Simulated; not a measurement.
# Zr2CCl2 MXene monolayer in a perpendicular field

What dipole does a perpendicular field induce in the Zr2CCl2 MXene monolayer? A positive field points along +c.

Program: an electronic-structure code. Level of theory: plane-wave DFT, PBE-D3(BJ), built-in PAW (set soft_1); PAW set soft_1. Results are calculated unless marked as measured.

## Step 1: Set-up

The cell holds 5 atoms: 2 Cl, 2 Zr and 1 C. Cell: a = 3.289 Å, b = 3.289 Å, c = 43.233 Å, α = 90.0°, β = 90.0°, γ = 120.0°. Vacuum lies along c.

## Step 2: Relaxation

The starting cell is a guess, so the in-plane lattice and the atoms are relaxed first, with the slab cut off from its images along the normal.

File input.yaml:

```yaml
crystal:
  lattice:
    - [3.289, 0.0, 0.0]
    - [-1.6445, 2.848357553, 0.0]
    - [0.0, 0.0, 43.2328385146]
  atoms:
    - { symbol: Cl, position: [0.3333333333, 0.6666666667, 0.4290719887] }
    - { symbol: Zr, position: [0.6666666667, 0.3333333333, 0.4699822677] }
    - { symbol: C, position: [0.0, 0.0, 0.5] }
    - { symbol: Zr, position: [0.3333333333, 0.6666666667, 0.5300177323] }
    - { symbol: Cl, position: [0.6666666667, 0.3333333333, 0.5709280113] }
  periodic: [true, true, false]
kpoints:
  mp_grid: { grid: [12, 12, 1] }
hamiltonian:
  xc: pbe
  dispersion: d3bj
  pseudopotentials: { kind: paw, paw: { folder: soft_1 } }
scf:
  occupations: { method: fermi_dirac, width: 0.05 }
  convergence: { dr2_threshold: 1.0e-09 }
relax:
  f_tol: 0.004
  max_steps: 90
  cell: {}
output:
  write_potential: true
  write_density: true
  volumetric_format: npy
```

The run is started by

```bash
$ dft run input.yaml --threads 2 --pin off --max-ram 3072MiB --backend cpu --events-out ev --progress --plain --runs-dir out
```

Numbers of over 12 decimals in the logs are rounded to 6 here.

The log of the run:

```text
Warning: relax.cell: scf.convergence.dr2_threshold = 1e-9 eV is looser than the 1.92109318284e-10 eV advised for a relaxation that steers and ends on the stress (1e-10 eV for each atom of the cell: 5, times the square of relax.cell.stress_2d_tol = 0.05 N/m over 16.1 Å (the atoms' height at the walk's start and 5 Å past either face), 3.099e-2 GPa, over a crystal's default 0.05). What an SCF threshold leaves in a stress goes as its square root, and in the free energy as the threshold itself, and one threshold admits the most on a small cell: [figures from the program's tests cut] Set scf.convergence.dr2_threshold to 1.92109318284e-10 eV or tighter. [rest of the remark cut]
Engine: dft, aarch64-unknown-linux-gnu
Pseudopotentials: kind: paw
Pseudopotential: Cl, paw, valence charge 7, recommended cutoff 420 eV (normal), soft_1/Cl.paw
Pseudopotential: Zr, paw, valence charge 12, recommended cutoff 420 eV (normal), soft_1/Zr.paw
Pseudopotential: C, paw, valence charge 4, recommended cutoff 420 eV (normal), soft_1/C.paw
Functional definition: PBE
  parameter kappa = 0.804
  parameter beta = 0.066725
  exchange = pbe_x(kappa = kappa, mu = beta*pi^2/3)
  correlation = pbe_c(beta = beta)
Crystal: 5 atoms, lattice volume = 405.016 Å³
Basis set: ecut = 420 eV, 8101 PW (Γ), exchange–correlation on 48×48×600 points (8 copies of the dense FFT grid, shifted against one another)
Bands: 26, of which v1, the nominal top of the filled ones, is band 21 counted from 1 (20 counted from 0)
Symmetry: 12 space group operations
Space group: P-3m1 (ITA 164), of the structure as read, at distance tolerance 7.4e-5 Å
k-points: 19 of 144
Non-local potential: Cl, projectors of the file, l = 0: 2, l = 1: 2, l = 2: 1
Non-local potential: Zr, projectors of the file, l = 0: 3, l = 1: 2, l = 2: 2, l = 3: 1
Non-local potential: C, projectors of the file, l = 0: 2, l = 1: 2, l = 2: 1
PAW form: soft (Blöchl's): semilocal exchange-correlation on the pseudo side does not see the compensation charge
PAW one-centre angular grid: Cl, 110 points (default); XC on 64 Gauss nodes
PAW one-centre angular grid: Zr, 590 points (default); XC on 64 Gauss nodes
PAW one-centre angular grid: C, 110 points (default); XC on 64 Gauss nodes
Initial density: superposition of atomic densities (neutral atoms: chi_scale 0, normalization atom)
Initial wavefunctions: pseudopotential atomic-orbital guess
Functional: x = pbe(κ = 0.804, μ = 0.219515), c = pbe(β = 0.066725)
SCF iter   1: F=—  HF=-10790.913679 eV  |F-HF|=—  |Δ(HF+E_count)|=         —  Δρ=4.26e-2  dr2=2.25e1  ethr=3.10e-3  ⟨swp⟩=13.2  Hψ=3904  notcnv=0
preconditioner: auto → LDOS  [metal: Δε(μ)=0.028 eV  Ē_g=9.185 eV  σ=0.050 eV  W_gap=0.14  n_scr=24 (ndim 8)  ℏωp=9.4 eV  f_vac=0.771  D(μ)=1.12/eV (n_scr^D=8)  β→1.0]
SCF iter   2: F=—  HF=-10795.383871 eV  |F-HF|=—  |Δ(HF+E_count)|=    4.47e0  Δρ=7.11e-2  dr2=4.69e1  ethr=3.10e-3  ⟨swp⟩=9.5  Hψ=2078  notcnv=0  defer=23
SCF iter   3: F=—  HF=-10787.366539 eV  |F-HF|=—  |Δ(HF+E_count)|=    8.02e0  Δρ=2.82e-2  dr2=5.05e0  ethr=3.10e-3  ⟨swp⟩=7.2  Hψ=1677  notcnv=0  defer=7
SCF iter   4: F=—  HF=-10786.708021 eV  |F-HF|=—  |Δ(HF+E_count)|=   6.59e-1  Δρ=1.48e-2  dr2=8.92e-1  ethr=3.10e-3  ⟨swp⟩=3.8  Hψ=1186  notcnv=0  defer=9
SCF iter   5: F=—  HF=-10786.418178 eV  |F-HF|=—  |Δ(HF+E_count)|=   2.90e-1  Δρ=4.96e-3  dr2=1.15e-1  ethr=2.12e-3  ⟨swp⟩=3.6  Hψ=1099  notcnv=0  defer=5
SCF iter   6: F=—  HF=-10786.383674 eV  |F-HF|=—  |Δ(HF+E_count)|=   3.45e-2  Δρ=6.27e-4  dr2=1.74e-3  ethr=2.74e-4  ⟨swp⟩=5.2  Hψ=1350  notcnv=0  defer=4
SCF iter   7: F=—  HF=-10786.383962 eV  |F-HF|=—  |Δ(HF+E_count)|=   2.88e-4  Δρ=3.19e-4  dr2=8.09e-4  ethr=4.14e-6  ⟨swp⟩=4.0  Hψ=1401  notcnv=0  defer=5
SCF iter   8: F=—  HF=-10786.383809 eV  |F-HF|=—  |Δ(HF+E_count)|=   1.53e-4  Δρ=1.12e-4  dr2=9.08e-5  ethr=1.93e-6  ⟨swp⟩=2.8  Hψ=809  notcnv=0  defer=4
SCF iter   9: F=—  HF=-10786.383799 eV  |F-HF|=—  |Δ(HF+E_count)|=   1.04e-5  Δρ=2.90e-5  dr2=2.54e-6  ethr=2.16e-7  ⟨swp⟩=3.4  Hψ=1140  notcnv=0  defer=4
SCF iter  10: F=—  HF=-10786.383607 eV  |F-HF|=—  |Δ(HF+E_count)|=   1.92e-4  Δρ=5.04e-6  dr2=1.55e-7  ethr=6.06e-9  ⟨swp⟩=3.6  Hψ=1155  notcnv=0  defer=4
SCF iter  11: F=—  HF=-10786.383607 eV  |F-HF|=—  |Δ(HF+E_count)|=   7.73e-8  Δρ=8.10e-7  dr2=2.67e-9  ethr=3.68e-10  ⟨swp⟩=4.0  Hψ=1227  notcnv=0  defer=4
SCF iter  12: F=-10786.383607 eV  HF=-10786.383607 eV  |F-HF|=3.33e-9  |Δ(HF+E_count)|=   1.77e-8  Δρ=2.66e-7  dr2=3.44e-10  ethr=2.38e-12  ⟨swp⟩=14.3  Hψ=4696  notcnv=0
SCF 1 converged in 12 iterations: F = -10786.383607 eV  dr2 = 3.44e-10
  greatest PAW one-centre occupation: 0.997 electrons in one spin orbital (limit 2), on the Zr atom at site 3 (counted from 0), in its partial waves of l = 0
relax step   1: F+E_penalty+E_count = -10786.38360678 eV  Δ(F+E_penalty+E_count) = +0.000e0 eV  max|allowed force component| = 1.581e0 eV/Å  Δτ_max = 0.0000 Å  P = +6.810 N/m  Ω = 405.016 Å³  fix = [c, alpha, beta]  reactions: c +0.000 N/m  (12 SCF iters, accepted)
Crystal: 5 atoms, lattice volume = 438.232 Å³
Basis set: ecut = 420 eV, 8569 PW (Γ), exchange–correlation on 48×48×600 points (8 copies of the dense FFT grid, shifted against one another)
Initial density: handed on by an earlier stage of this run
Initial wavefunctions: those handed on with the density
iter 1 solved again at ethr=4.02e-4 eV; its pass at ethr=3.10e-3 eV (dr2=1.69e-1 eV) is discarded
SCF iter   1: F=—  HF=-10786.477935 eV  |F-HF|=—  |Δ(HF+E_count)|=         —  Δρ=6.02e-3  dr2=1.72e-1  ethr=4.02e-4  ⟨swp⟩=2.7  Hψ=4813  notcnv=0
preconditioner: auto → LDOS  [insulator: Δε(μ)=0.144 eV  Ē_g=9.005 eV  σ=0.050 eV  W_gap=0.62  n_scr=24 (ndim 8)  ℏωp=9.0 eV  f_vac=0.786  D(μ)=0.51/eV (n_scr^D=6)  ε∞_Penn≈2.0  β→1.0]
SCF iter   2: F=—  HF=-10786.553133 eV  |F-HF|=—  |Δ(HF+E_count)|=   7.52e-2  Δρ=5.80e-3  dr2=4.44e-1  ethr=4.02e-4  ⟨swp⟩=5.9  Hψ=1442  notcnv=0  recentre
SCF iter   3: F=—  HF=-10786.448512 eV  |F-HF|=—  |Δ(HF+E_count)|=   1.05e-1  Δρ=2.07e-3  dr2=2.70e-2  ethr=4.02e-4  ⟨swp⟩=4.4  Hψ=1368  notcnv=0  defer=5
SCF iter   4: F=—  HF=-10786.444232 eV  |F-HF|=—  |Δ(HF+E_count)|=   4.28e-3  Δρ=3.31e-4  dr2=5.52e-4  ethr=6.43e-5  ⟨swp⟩=3.2  Hψ=960  notcnv=0  defer=5
SCF iter   5: F=—  HF=-10786.444237 eV  |F-HF|=—  |Δ(HF+E_count)|=   4.66e-6  Δρ=1.39e-4  dr2=7.00e-5  ethr=1.31e-6  ⟨swp⟩=3.8  Hψ=1202  notcnv=0  defer=5
SCF iter   6: F=—  HF=-10786.444244 eV  |F-HF|=—  |Δ(HF+E_count)|=   6.91e-6  Δρ=8.69e-5  dr2=7.22e-5  ethr=1.67e-7  ⟨swp⟩=4.1  Hψ=1322  notcnv=0  defer=5
[...]
SCF iter   1: F=—  HF=-10786.650905 eV  |F-HF|=—  |Δ(HF+E_count)|=         —  Δρ=3.93e-3  dr2=5.81e-2  ethr=1.34e-4  ⟨swp⟩=3.7  Hψ=4635  notcnv=0
preconditioner: auto → LDOS  [metal: Δε(μ)=0.133 eV  Ē_g=8.982 eV  σ=0.050 eV  W_gap=0.46  n_scr=24 (ndim 8)  ℏωp=9.2 eV  f_vac=0.778  D(μ)=1.20/eV (n_scr^D=8)  β→1.0]
SCF iter   2: F=—  HF=-10786.658087 eV  |F-HF|=—  |Δ(HF+E_count)|=   7.18e-3  Δρ=3.31e-3  dr2=7.50e-2  ethr=1.34e-4  ⟨swp⟩=4.6  Hψ=1276  notcnv=0
SCF iter   3: F=—  HF=-10786.641372 eV  |F-HF|=—  |Δ(HF+E_count)|=   1.67e-2  Δρ=7.60e-4  dr2=3.17e-3  ethr=1.34e-4  ⟨swp⟩=3.3  Hψ=1185  notcnv=0  defer=5
SCF iter   4: F=—  HF=-10786.641145 eV  |F-HF|=—  |Δ(HF+E_count)|=   2.27e-4  Δρ=1.88e-4  dr2=1.69e-4  ethr=7.56e-6  ⟨swp⟩=3.1  Hψ=1007  notcnv=0  defer=5
SCF iter   5: F=—  HF=-10786.641118 eV  |F-HF|=—  |Δ(HF+E_count)|=   2.68e-5  Δρ=5.41e-5  dr2=1.35e-5  ethr=4.01e-7  ⟨swp⟩=3.5  Hψ=1146  notcnv=0  defer=5
SCF iter   6: F=—  HF=-10786.641162 eV  |F-HF|=—  |Δ(HF+E_count)|=   4.37e-5  Δρ=1.81e-5  dr2=2.06e-6  ethr=3.22e-8  ⟨swp⟩=3.5  Hψ=1152  notcnv=0  defer=5
SCF iter   7: F=—  HF=-10786.640974 eV  |F-HF|=—  |Δ(HF+E_count)|=   1.88e-4  Δρ=7.43e-6  dr2=1.58e-7  ethr=4.90e-9  ⟨swp⟩=3.4  Hψ=1060  notcnv=0  defer=5
SCF iter   8: F=—  HF=-10786.640974 eV  |F-HF|=—  |Δ(HF+E_count)|=   2.65e-7  Δρ=1.43e-6  dr2=5.86e-9  ethr=3.77e-10  ⟨swp⟩=3.5  Hψ=1088  notcnv=0  defer=5
SCF iter   9: F=-10786.640974 eV  HF=-10786.640974 eV  |F-HF|=5.72e-9  |Δ(HF+E_count)|=   2.50e-8  Δρ=3.05e-7  dr2=4.19e-10  ethr=2.38e-12  ⟨swp⟩=13.6  Hψ=4662  notcnv=0
SCF 3 converged in 9 iterations: F = -10786.640974 eV  dr2 = 4.19e-10
relax step   3: F+E_penalty+E_count = -10786.64097401 eV  Δ(F+E_penalty+E_count) = -1.969e-1 eV  max|allowed force component| = 1.795e-1 eV/Å  Δτ_max = 0.1096 Å  P = +1.540 N/m  Ω = 427.835 Å³  energy of the carried Pulay correction = -1.190e-3 eV  fix = [c, alpha, beta]  reactions: c +0.000 N/m  (9 SCF iters, accepted)
[...]
relax step   4: F+E_penalty+E_count = -10786.65236199 eV  Δ(F+E_penalty+E_count) = -1.139e-2 eV  max|allowed force component| = 3.567e-2 eV/Å  Δτ_max = 0.0312 Å  P = +0.675 N/m  Ω = 433.092 Å³  energy of the carried Pulay correction = -1.455e-3 eV  fix = [c, alpha, beta]  reactions: c +0.000 N/m  (8 SCF iters, accepted)
[...]
relax step   5: F+E_penalty+E_count = -10786.65333466 eV  Δ(F+E_penalty+E_count) = -9.727e-4 eV  max|allowed force component| = 2.954e-2 eV/Å  Δτ_max = 0.0029 Å  P = +0.131 N/m  Ω = 435.075 Å³  energy of the carried Pulay correction = -1.554e-3 eV  fix = [c, alpha, beta]  reactions: c +0.000 N/m  (8 SCF iters, accepted)
[...]
relax step   6: F+E_penalty+E_count = -10786.65337873 eV  Δ(F+E_penalty+E_count) = -4.407e-5 eV  max|allowed force component| = 1.196e-3 eV/Å  Δτ_max = 0.0010 Å  P = +0.001 N/m  Ω = 435.411 Å³  energy of the carried Pulay correction = -1.571e-3 eV  fix = [c, alpha, beta]  reactions: c +0.000 N/m  (7 SCF iters, accepted)
Initial wavefunctions: pseudopotential atomic-orbital guess (no wavefunctions were taken with the density)
iter 1 solved again at ethr=2.38e-7 eV; its pass at ethr=3.10e-3 eV (dr2=9.99e-5 eV) is discarded
SCF iter   1: F=—  HF=-10786.655729 eV  |F-HF|=—  |Δ(HF+E_count)|=         —  Δρ=5.95e-5  dr2=2.13e-6  ethr=2.38e-7  ⟨swp⟩=6.4  Hψ=6287  notcnv=0
preconditioner: auto → LDOS  [insulator: Δε(μ)=0.189 eV  Ē_g=8.973 eV  σ=0.050 eV  W_gap=0.60  n_scr=24 (ndim 8)  ℏωp=9.1 eV  f_vac=0.780  D(μ)=1.00/eV (n_scr^D=8)  ε∞_Penn≈2.0  β→1.0]
SCF iter   2: F=—  HF=-10786.655709 eV  |F-HF|=—  |Δ(HF+E_count)|=   2.07e-5  Δρ=2.21e-5  dr2=3.10e-6  ethr=5.08e-9  ⟨swp⟩=3.5  Hψ=1255  notcnv=0
SCF iter   3: F=—  HF=-10786.655708 eV  |F-HF|=—  |Δ(HF+E_count)|=   4.32e-7  Δρ=1.23e-5  dr2=1.14e-6  ethr=5.08e-9  ⟨swp⟩=2.6  Hψ=773  notcnv=0
SCF iter   4: F=—  HF=-10786.655708 eV  |F-HF|=—  |Δ(HF+E_count)|=   1.29e-7  Δρ=4.37e-6  dr2=1.33e-7  ethr=2.70e-9  ⟨swp⟩=2.9  Hψ=874  notcnv=0
SCF iter   5: F=—  HF=-10786.655708 eV  |F-HF|=—  |Δ(HF+E_count)|=   1.18e-8  Δρ=9.80e-7  dr2=6.79e-9  ethr=3.16e-10  ⟨swp⟩=3.0  Hψ=875  notcnv=0
SCF iter   6: F=-10786.655708 eV  HF=-10786.655708 eV  |F-HF|=1.54e-9  |Δ(HF+E_count)|=   2.38e-9  Δρ=1.65e-7  dr2=1.46e-10  ethr=2.38e-12  ⟨swp⟩=14.9  Hψ=5325  notcnv=0
SCF 7 converged in 6 iterations: F = -10786.655708 eV  dr2 = 1.46e-10
relax step   7: F+E_penalty+E_count = -10786.65570805 eV  Δ(F+E_penalty+E_count) = -2.329e-3 eV  max|allowed force component| = 1.408e-3 eV/Å  Δτ_max = 0.0000 Å  P = +0.036 N/m  Ω = 435.411 Å³  fix = [c, alpha, beta]  reactions: c +0.000 N/m  stress off target by 3.61e-2 N/m on what of the cell is left free  SCF on the basis re-selected at this cell (its energy is not comparable with the rows above)  (6 SCF iters)
basis re-selected at this cell: Δ(F+E_penalty+E_count) = -2.329e-3 eV, ΔP = +0.036 N/m vs the last step (what re-selecting the basis moved, of the pressure what is left beyond the Pulay correction that the steps carried, after the strain that the cell walked since its last selection, with what the two solves' SCF thresholds leave and, on support functions, any second-order correction that the steps lacked; it is no m [...]
SCF converged after 6 iterations
Free energy (F): -10786.655708 eV
Harris-Foulkes:  -10786.655708 eV  (|F-HF|=1.54e-9)
Internal energy: -10786.646710 eV  (E = F + TS)
E sigma→0 (E₀):  -10786.651209 eV
Entropy (-TS):   -0.008998 eV (-1.800 meV/atom)
Fermi energy:    -4.296313 eV
--- Per-component energies (eV) ---
  E_band       = -880.284617
  E_kinetic    = 1028.847664
  E_local      = -136262.729757  (includes V_loc(G=0)·N_el)
  E_nonlocal   = 233.705593
  E_hartree    = 67491.608518
  E_xc         = -575.217596
  E_vxc        = -661.818384  (∫ρ·V_xc dr)
  E_paw        = -7345.488263  (= ΣΔE_a)
  E_vpaw       = -201.508103  (= ΣTr[D̂ρ^β])
  E_aug_tail   = 0.000180  (compensation charges beyond the density's cutoff)
  E_ewald      = 64644.061749
  E_disp       = -1.434798  (pairwise vdW)
  E_smearing   = -0.008998  (= −TS)
  E_closure    = 0.000000  (closes the sum)
  Σ components = -10786.655708   (vs F -10786.655708, Δ=0.00e0)
--- Forces (eV/Å), atoms counted from 1 ---
  atom   1  Cl     0.00000000    -0.00000000    -0.00013911
  atom   2  Zr     0.00000000     0.00000000     0.00140800
  atom   3  C      0.00000000    -0.00000000     0.00000000
  atom   4  Zr    -0.00000000    -0.00000000    -0.00140800
  atom   5  Cl     0.00000000     0.00000000     0.00013911
  max |Σ_I F_I| component: 9.25e-18 eV/Å
--- 2D stress c σ (N/m, compression-positive) ---
        0.036116       0.000000       0.000000
        0.000000       0.036116      -0.000000
        0.000000      -0.000000       0.000000
  P = ½ c Tr σ = 0.0361 N/m
--- Band table (eV; the first three rows and the last of 19) ---
  k-point 0: bands = [... 17 lower, -7.9476, -6.9593, -6.9593, -4.2578, -4.2578, -3.7824, -2.0640, -2.0640, ... 1 higher]
  k-point 1: bands = [... 17 lower, -7.8639, -7.2293, -7.0336, -4.4588, -4.1084, -3.7192, -2.2996, -2.0462, ... 1 higher]
  k-point 2: bands = [... 17 lower, -7.8096, -7.6163, -7.1608, -4.9699, -3.7048, -3.5296, -2.4511, -1.9478, ... 1 higher]
  k-point 18: bands = [... 17 lower, -7.9691, -7.9691, -7.2555, -3.7350, -3.3149, -3.3149, -1.6460, -1.1683, ... 1 higher]
  the weakly bound empty levels are not read free of the cell's end (no_gap_told)
--- Relaxed structure (6 steps of the walk, 6 accepted, 1 SCFs on fresh bases) ---
  F+E_penalty+E_count = -10786.65570805 eV   max|allowed force component| = 1.408e-3 eV/Å   (the final SCF, on the basis selected at the relaxed cell)
  cell:  # Å, volume = 435.4111 Å³
    - [3.410182, 0, 0]
    - [-1.705091, 2.953304, 0]
    - [0, 0, 43.2328385146]
  atoms:
    - { symbol: Cl, position: [0.333333, 0.666667, 0.430893] }
    - { symbol: Zr, position: [0.666667, 0.333333, 0.472320] }
    - { symbol: C, position: [0, 0, 0.5] }
    - { symbol: Zr, position: [0.333333, 0.666667, 0.527680] }
    - { symbol: Cl, position: [0.666667, 0.333333, 0.569107] }
```

Elapsed: 43 s, on 2 threads of Arm Neoverse V2, shared host; peak memory 0.7 GiB.

Relaxation path:

```csv
step,energy less that of the first step (eV),largest force component (eV/Å),volume (Å³)
1,0.0000,1.5810,405.02
2,-0.0604,2.5829,438.23
3,-0.2574,0.1795,427.83
4,-0.2688,0.0357,433.09
5,-0.2697,0.0295,435.07
6,-0.2698,0.0012,435.41
7*,-0.2721,0.0014,435.41
```

Relaxation steps marked * repeat the geometry before them on a plane-wave basis chosen anew for their cell, so energy and pressure can jump there.

The run keeps the 12 symmetry operations that it works with, so distortions that break them were not tested.

```csv
cell as run,before,after,change
a (Å),3.289,3.410,+3.7 %
b (Å),3.289,3.410,+3.7 %
```

The atoms that moved most (Å, along periodic axes as changes of fractional coordinates times the final cell, across vacuum about the mean position):

```csv
atom,dx,dy,dz,length
Zr4,0.000,0.000,-0.101,0.101
Zr2,0.000,0.000,0.101,0.101
Cl5,0.000,0.000,-0.079,0.079
Cl1,0.000,0.000,0.079,0.079
```

Final coordinates:

```xyz
5
Lattice="3.4102 0.0000 0.0000 -1.7051 2.9533 0.0000 0.0000 0.0000 43.2328" Properties=species:S:1:pos:R:3
Cl    0.0000    1.9689   18.6287
Zr    1.7051    0.9844   20.4198
C     0.0000    0.0000   21.6164
Zr    0.0000    1.9689   22.8131
Cl    1.7051    0.9844   24.6041
```

Numbers from this step:

```
energy at zero smearing : -10786.6512 eV
```

The lattice constant a goes from 3.289 to 3.410 Å.

(Part 1 of 2 ends here.)

[Logs are printed without paths, hosts, clocks, repeated set-up lines and the standing remarks that a program may print on its own settings, such as how far it seeks lower states.]

[Hosts, paths, dates, database ids (printed as entryN), source tags and the programs' standing remarks are cut or masked in the printed files.]

[Maps of the electrostatic potential energy from the program leave out the sawtooth potential of an applied field or a dipole correction, so their vacuum need not be flat; planar profiles and work functions include it.]
